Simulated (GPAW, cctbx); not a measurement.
# Reading charge transfer from structure factors

MgF2, P4_2/mnm (no. 136), a = 4.6719 Å, b = 4.6719 Å, c = 3.0751 Å, α = 90.00°, β = 90.00°, γ = 90.00°.

```csv
atom,mult.,x,y,z
Mg1,2,0,0,0
F1,4,0.3031,0.3031,0
```

The structure was built from the rutile structure type, with a starting volume within about 10 % of a database entry's, and then relaxed; it need not be the stable form.

Absolute values of the static structure factors of the conventional cell from DFT (PBE, GPAW) against free spherical atoms, in electrons:

```
hkl  d (Å)  free atoms  crystal
110  3.304       22.21    22.21
101  2.569        8.76     8.38
200  2.336        3.11     3.78
111  2.251       22.43    23.26
210  2.089       14.01    14.48
211  1.728       20.44    20.60
220  1.652       27.08    27.36
002  1.538       32.88    33.10
310  1.477        8.91     8.86
221  1.455        6.78     6.91
```

**Question.** Which way does charge move, and which reflections show it best?

Project each element's phase sum on the total phase. |F| rises if density moves to atoms that scatter in phase and falls if it moves to atoms that scatter against it; the rule is for low angles, since changes of shape take over beyond. Where all elements are in phase the terms compete, and the compactness of the donor's and the acceptor's density matters too.

| hkl | Mg in phase | F in phase | change (e) | (%) |
| --- | --- | --- | --- | --- |
| 110 | +2.0 | +0.4 | 0.00 | 0.0 |
| 101 | +2.0 | -1.3 | -0.38 | -4.4 |
| 200 | -2.0 | +3.1 | +0.67 | +21.5 |
| 111 | 0.0 | +3.6 | +0.83 | +3.7 |
| 210 | 0.0 | +2.3 | +0.46 | +3.3 |
| 211 | +2.0 | +1.0 | +0.16 | +0.8 |
| 220 | +2.0 | +2.5 | +0.29 | +1.1 |
| 002 | +2.0 | +4.0 | +0.22 | +0.7 |

Low-angle reflections that set elements apart and change by more than 0.05 e: 101, 200, 111, 210 and 211 (110 hardly moves and tells little). The signs fit a gain of density on F and a loss on Mg, apart from 211. The best witness is 200, +21.5 %, where F enters with +3.1. The real-space density agrees: Voronoi charges Mg +0.33, F -0.16 e. The shortest bond, Mg–F, has Δρ = +0.03 e/Å³ at its midpoint, which with the charge transfer marks a mainly ionic contact.

What the underlying runs cost (MgF2), on shared hosts:

| program | run | level | atoms | k-mesh | cutoff | hardware | wall time |
| --- | --- | --- | --- | --- | --- | --- | --- |
| GPAW | relaxation | PBE | 6 | 5×3×3 | 900 eV | 4 MPI ranks of Arm Neoverse V1 | 59 s |
| GPAW | SCF and density | PBE | 6 | 6×4×4 | 550 eV | 4 MPI ranks of Arm Neoverse V1 | 14 s |
| cctbx | structure factors | – | – | – | – | 1 thread of Arm Neoverse V1 | 0.3 s |

Each time is that of one step. Some steps read the files of earlier runs, which need not all be listed here.

[Outputs are excerpts: Python notices, other lines and further rows are left out; steps that failed or that the build refused (PBEsol, TPSS) are not shown.]

[Logs are printed without paths, hosts, clocks, repeated set-up lines and the standing remarks that a program may print on its own settings, such as how far it seeks lower states.]
